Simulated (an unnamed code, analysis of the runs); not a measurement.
# From contact to tunnelling in a linear Pd chain, part 3 of 3

Aim: how does the conductance of a linear Pd chain fall as one bond is opened?

unnamed code; DFT RPBE, plane waves, PAW; relaxation of a chain's period (the session's first sound run).

So far, conductance of the junction (G₀): step 4 (the open system, stretch of the bond -0.2 Å, k-mesh 1×1×5) 2.41; step 7 (stretch of the bond 0.7 Å, k-mesh 1×1×4) 1.42; step 8 (stretch of the bond 1.2 Å, k-mesh 1×1×4) 0.670; step 9 (stretch of the bond 1.8 Å, k-mesh 1×1×4) 0.239; step 11 (stretch of the bond 2.5 Å, k-mesh 1×1×4) 0.0680.

## Step 12: Transmission, stretch of the bond 3.3 Å, k-mesh 1×1×4

The bond is now opened by 3.3 Å, the other bonds kept.

The cell differs from the one that the last finished run ended in (c 32.360 → 33.160 Å).

Contents of input.yaml:

```yaml
crystal:
  lattice:
    - [7.5, 0.0, 0.0]
    - [0.0, 7.5, 0.0]
    - [0.0, 0.0, 33.159869797]
  atoms:
    - { symbol: Pd, position: [0.5, 0.5, 0.0], spin: 0.59 }
    - { symbol: Pd, position: [0.5, 0.5, 0.075040177], spin: 0.59 }
    - { symbol: Pd, position: [0.5, 0.5, 0.150080353], spin: 0.59 }
    - { symbol: Pd, position: [0.5, 0.5, 0.22512053], spin: 0.59 }
    - { symbol: Pd, position: [0.5, 0.5, 0.300160706], spin: 0.59 }
    - { symbol: Pd, position: [0.5, 0.5, 0.375200883], spin: 0.59 }
    - { symbol: Pd, position: [0.5, 0.5, 0.549758941], spin: 0.59 }
    - { symbol: Pd, position: [0.5, 0.5, 0.624799117], spin: 0.59 }
    - { symbol: Pd, position: [0.5, 0.5, 0.699839294], spin: 0.59 }
    - { symbol: Pd, position: [0.5, 0.5, 0.77487947], spin: 0.59 }
    - { symbol: Pd, position: [0.5, 0.5, 0.849919647], spin: 0.59 }
    - { symbol: Pd, position: [0.5, 0.5, 0.924959823], spin: 0.59 }
magnetization:
  spin_polarized: true
kpoints:
  mp_grid: { grid: [1, 1, 4] }
scf:
  occupations: { method: fermi_dirac, width: 0.05 }
hamiltonian:
  xc: rpbe
output:
  transmission:
    e_range: [-2, 2]
    de: 0.035
    kmesh: [1, 1]
    reduced_basis: true
    leads: [[11, 0]]
  dos: { projected: true, e_range: [-4, 3] }
  write_potential: true
  write_density: true
  volumetric_format: npy
```

Started as:

```sh
$ dft run input.yaml --threads 4 --pin off --max-ram 8192MiB --backend cpu --events-out ev --progress --plain --runs-dir out
```

Run time: 3.1 min. Hardware: 4 threads of Arm Neoverse V2, shared host; peak memory 4.1 GiB.

The transmission by energy, zero at the Fermi level:

```
energy (eV)  spin up  spin down
     -2.000   2.3e-4     2.5e-4
     -1.790   3.0e-4     3.2e-4
     -1.615   3.8e-4     3.9e-4
     -1.405   4.8e-4     4.7e-4
     -1.195   5.9e-4     5.7e-4
     -0.985   7.9e-4     6.6e-4
     -0.810  0.00127     7.2e-4
     -0.600   0.0111     7.3e-4
     -0.390   0.0116    0.00117
     -0.215   0.0125    0.00474
     -0.005   0.0152     0.0142
      0.205   0.0225     0.0470
      0.415   0.0333     0.0514
      0.590   0.0436     0.0457
      0.800   0.0565     0.0525
      1.010   0.0704     0.0634
      1.185   0.0837     0.0746
      1.395    0.103     0.0912
      1.605    0.128      0.113
      1.815    0.162      0.140
```

The conductance is 0.0155 G₀, with 1 spin-up and 4 spin-down channels open in the lead. The conductance is 0.23 times that of the last run that gave one. The lead's Hamiltonian steps by 40.8 meV, which the program calls too much for a lead. The largest term of the program's error estimate is 30 %.

## Step 13: Transmission, stretch of the bond 4.2 Å, k-mesh 1×1×4

The bond is now opened by 4.2 Å, the other bonds kept.

The cell differs from the one that the last finished run ended in (c 33.160 → 34.060 Å).

input.yaml, the sections that differ from step 12:

```yaml
crystal:
  lattice:
    - [7.5, 0.0, 0.0]
    - [0.0, 7.5, 0.0]
    - [0.0, 0.0, 34.059869797]
  atoms:
    - { symbol: Pd, position: [0.5, 0.5, 0.0], spin: 0.59 }
    - { symbol: Pd, position: [0.5, 0.5, 0.07305731], spin: 0.59 }
    - { symbol: Pd, position: [0.5, 0.5, 0.146114621], spin: 0.59 }
    - { symbol: Pd, position: [0.5, 0.5, 0.219171931], spin: 0.59 }
    - { symbol: Pd, position: [0.5, 0.5, 0.292229242], spin: 0.59 }
    - { symbol: Pd, position: [0.5, 0.5, 0.365286552], spin: 0.59 }
    - { symbol: Pd, position: [0.5, 0.5, 0.561656137], spin: 0.59 }
    - { symbol: Pd, position: [0.5, 0.5, 0.634713448], spin: 0.59 }
    - { symbol: Pd, position: [0.5, 0.5, 0.707770758], spin: 0.59 }
    - { symbol: Pd, position: [0.5, 0.5, 0.780828069], spin: 0.59 }
    - { symbol: Pd, position: [0.5, 0.5, 0.853885379], spin: 0.59 }
    - { symbol: Pd, position: [0.5, 0.5, 0.92694269], spin: 0.59 }
# magnetization, kpoints, scf, hamiltonian, output: as in step 12
```

It took 3 min on 4 threads; peak memory 4.1 GiB.

The conductance is 0.00260 G₀, with 1 spin-up and 4 spin-down channels open in the lead. The conductance is 0.17 times that of the last run that gave one. The lead's Hamiltonian steps by 41.0 meV, which the program calls too much for a lead. The largest term of the program's error estimate is 31 %.

## Step 14: Side by side

Times are for 4 threads of Arm Neoverse V2, shared host. The runs compared:

```
no.  stretch of the bond (Å)  conductance at 300 K (G₀)     time  memory (GiB)
  1                     -0.2                      2.409    2 min           3.6
  2                      0.3                      2.213  2.1 min           3.7
  3                      0.7                      1.417    2 min           3.7
  4                      1.2                     0.6702  2.1 min           3.7
  5                      1.8                     0.2390  2.2 min           3.9
  6                      2.5                    0.06798    3 min           4.0
  7                      3.3                    0.01551  3.1 min           4.1
  8                      4.2                   0.002600    3 min           4.1
```

The runs together, line spin up. The transmission, spin up by energy, zero at the Fermi level:

```
energy (eV)   -0.2    0.3    1.2     1.8      3.3      4.2
     -2.000   2.63   1.87  0.106  0.0162   2.3e-4   2.0e-5
     -1.895   2.68   1.96  0.117  0.0182   2.6e-4   2.3e-5
     -1.790   2.72   2.04  0.130  0.0206   3.0e-4   2.7e-5
     -1.685   2.76   2.13  0.144  0.0232   3.5e-4   3.1e-5
     -1.615   2.77   2.18  0.154  0.0250   3.8e-4   3.4e-5
     -1.510   2.79   2.24  0.168  0.0278   4.3e-4   3.9e-5
     -1.405   2.80   2.29  0.181  0.0305   4.8e-4   4.4e-5
     -1.300   3.64   2.40  0.195  0.0332   5.3e-4   4.9e-5
     -1.195   4.72   2.72  0.213  0.0365   5.9e-4   5.5e-5
     -1.090   4.82   3.09  0.239  0.0410   6.6e-4   6.2e-5
     -0.985   4.75   3.46  0.280  0.0484   7.9e-4   7.4e-5
     -0.915   4.55   3.59  0.316  0.0555   9.2e-4   8.7e-5
     -0.845   3.56   4.63  0.375  0.0668  0.00112   1.1e-4
     -0.810   3.42   4.14  0.418  0.0751  0.00127   1.2e-4
     -0.775   3.75   3.47  0.531  0.0895  0.00151   1.4e-4
     -0.705   2.88   2.82  0.580   0.113  0.00209   2.1e-4
     -0.600   3.43   3.33  0.960   0.274   0.0111  0.00154
     -0.495   3.73   3.54   1.06   0.282   0.0106  0.00149
     -0.390   3.87   3.64  0.946   0.253   0.0116  0.00177
     -0.320   3.90   3.56  0.749   0.215   0.0120  0.00194
     -0.285   3.89   3.46  0.654   0.200   0.0122  0.00201
     -0.215   3.78   3.03  0.518   0.182   0.0125  0.00212
     -0.110   1.69   1.27  0.436   0.179   0.0133  0.00232
     -0.005  0.988  0.961  0.487   0.203   0.0152  0.00270
      0.100  0.987  0.969  0.544   0.234   0.0183  0.00330
      0.205  0.987  0.975  0.593   0.269   0.0225  0.00416
      0.310  0.989  0.979  0.634   0.305   0.0276  0.00526
      0.415  0.992  0.982  0.666   0.339   0.0333  0.00655
      0.485  0.994  0.984  0.683   0.360   0.0373  0.00749
      0.590  0.996  0.987  0.706   0.388   0.0436  0.00902
      0.695  0.998  0.989  0.725   0.413   0.0500   0.0107
      0.800  0.999  0.990  0.743   0.436   0.0565   0.0125
      0.905  0.999  0.992  0.759   0.457   0.0633   0.0144
      1.010  1.000  0.993  0.774   0.476   0.0704   0.0166
      1.115  1.000  0.994  0.788   0.495   0.0781   0.0191
      1.185  1.000  0.995  0.797   0.508   0.0837   0.0209
      1.290  1.000  0.996  0.810   0.526   0.0928   0.0241
      1.395  1.000  0.996  0.822   0.545    0.103   0.0278
      1.500  1.000  0.997  0.834   0.565    0.115   0.0322
      1.605      1  0.997  0.846   0.585    0.128   0.0375
      1.710  1.000  0.998  0.857   0.607    0.144   0.0440
      1.815  1.000  0.998  0.869   0.629    0.162   0.0517
      1.885  1.000  0.999  0.877   0.644    0.175   0.0578
```

## Step 15: The trend

This step: exponential fit of the tunnelling conductance (analysis of the runs above).

A straight line through the logarithm tests for exponential decay.

The conductance of the junction by stretch of one bond:

```
stretch of one bond (Å)  conductance of the junction (G₀)
                  1.800                             0.239
                  2.500                            0.0680
                  3.300                            0.0155
                  4.200                           0.00260
```

Least-squares line through the logarithm of the conductance of the junction (ln values against stretch of one bond). The fit:

```
 slope  intercept  r.m.s. residual  points
-1.882      1.994          0.03934       4
```

By hand, from the two widest gaps: β = ln(0.0155 / 0.00260) / 0.9 Å = 1.98 per Å. With G ∝ exp(−2κd), κ = 0.992 Å⁻¹, and a flat barrier of ħ²κ²/2m = 3.81 eV·Å² × κ² = 3.75 eV would give it.

## Step 16: A varied input

This step: DFT RPBE, plane waves, PAW; transmission of a junction in a chain; changed: output.transmission.e_range = [-80, 80], output.transmission.de = 5, scf.max_iter = 50 (unnamed code).

The input of the transmission run (1.2 Å) is made doubtful on purpose.

Contents of input.yaml:

```yaml
crystal:
  lattice:
    - [7.5, 0.0, 0.0]
    - [0.0, 7.5, 0.0]
    - [0.0, 0.0, 31.059869797]
  atoms:
    - { symbol: Pd, position: [0.5, 0.5, 0.0], spin: 0.59 }
    - { symbol: Pd, position: [0.5, 0.5, 0.080113745], spin: 0.59 }
    - { symbol: Pd, position: [0.5, 0.5, 0.16022749], spin: 0.59 }
    - { symbol: Pd, position: [0.5, 0.5, 0.240341234], spin: 0.59 }
    - { symbol: Pd, position: [0.5, 0.5, 0.320454979], spin: 0.59 }
    - { symbol: Pd, position: [0.5, 0.5, 0.400568724], spin: 0.59 }
    - { symbol: Pd, position: [0.5, 0.5, 0.519317531], spin: 0.59 }
    - { symbol: Pd, position: [0.5, 0.5, 0.599431276], spin: 0.59 }
    - { symbol: Pd, position: [0.5, 0.5, 0.679545021], spin: 0.59 }
    - { symbol: Pd, position: [0.5, 0.5, 0.759658766], spin: 0.59 }
    - { symbol: Pd, position: [0.5, 0.5, 0.83977251], spin: 0.59 }
    - { symbol: Pd, position: [0.5, 0.5, 0.919886255], spin: 0.59 }
magnetization:
  spin_polarized: true
kpoints:
  mp_grid: { grid: [1, 1, 4] }
scf:
  occupations: { method: fermi_dirac, width: 0.05 }
  max_iter: 50
hamiltonian:
  xc: rpbe
output:
  transmission:
    e_range: [-80, 80]
    de: 5
    kmesh: [1, 1]
    reduced_basis: true
    leads: [[11, 0]]
  dos: { projected: true, e_range: [-4, 3] }
  write_potential: true
  write_density: true
  volumetric_format: npy
```

The job ended after 0.09 s (4 threads; peak memory 0.07 GiB).

The program refused the input before any cycle.

The program's message: “Error: inconsistent input (output.transmission.e_range, basis.ecutwfc): energies over 52 eV from the Fermi level are not served at this cutoff: ask for nearer ones, or raise it”

The change that led to it: output.transmission.e_range = [-80, 80] and output.transmission.de = 5.

## Step 17: Outcome

```
conductance, bond stretched by -0.2 Å      : 2.41 G₀
conductance, bond stretched by 0.3 Å       : 2.21 G₀
conductance, bond stretched by 0.7 Å       : 1.42 G₀
conductance, bond stretched by 1.2 Å       : 0.670 G₀
conductance, bond stretched by 1.8 Å       : 0.239 G₀
conductance, bond stretched by 2.5 Å       : 0.0680 G₀
conductance, bond stretched by 3.3 Å       : 0.0155 G₀
conductance, bond stretched by 4.2 Å       : 0.00260 G₀
mean slope of −ln G over the 4 widest gaps : 1.88 per Å, one decade in 1.22 Å
```

What this shows: The conductance falls from 2.41 G₀ to 0.00260 G₀ as the bond goes from -0.2 to 4.2 Å of stretch. If the last points tunnel through a flat barrier, the slope of 1.88 per Å, fitted over the 4 widest gaps, answers to an apparent barrier of 3.4 eV; this is no work function, since the chain's confinement and orbital character enter. The other bonds were kept at the relaxed length, so the jump to contact of a real chain is absent. Transport is coherent and elastic here: the atoms are frozen, so scattering by vibrations plays no part. No search over magnetic orders was made; another may lie lower. In 5 runs the program finds the step of the lead's Hamiltonian too large, so longer leads may change the transmission. One term of the program's error estimate for a conductance, of a junction or of the perfect wire, reaches 31 % in this session. For the perfect chain only parallel moments were started; its antiparallel and spiral orders were not tested. The lead's cell of one atom keeps the chain straight and evenly spaced; a zigzag or dimerised form may lie lower.

[Logs are printed without paths, hosts, clocks, repeated set-up lines and the standing remarks that a program may print on its own settings, such as how far it seeks lower states.]

[Hosts, paths, dates, database ids (printed as entryN), source tags and the programs' standing remarks are cut or masked in the printed files.]
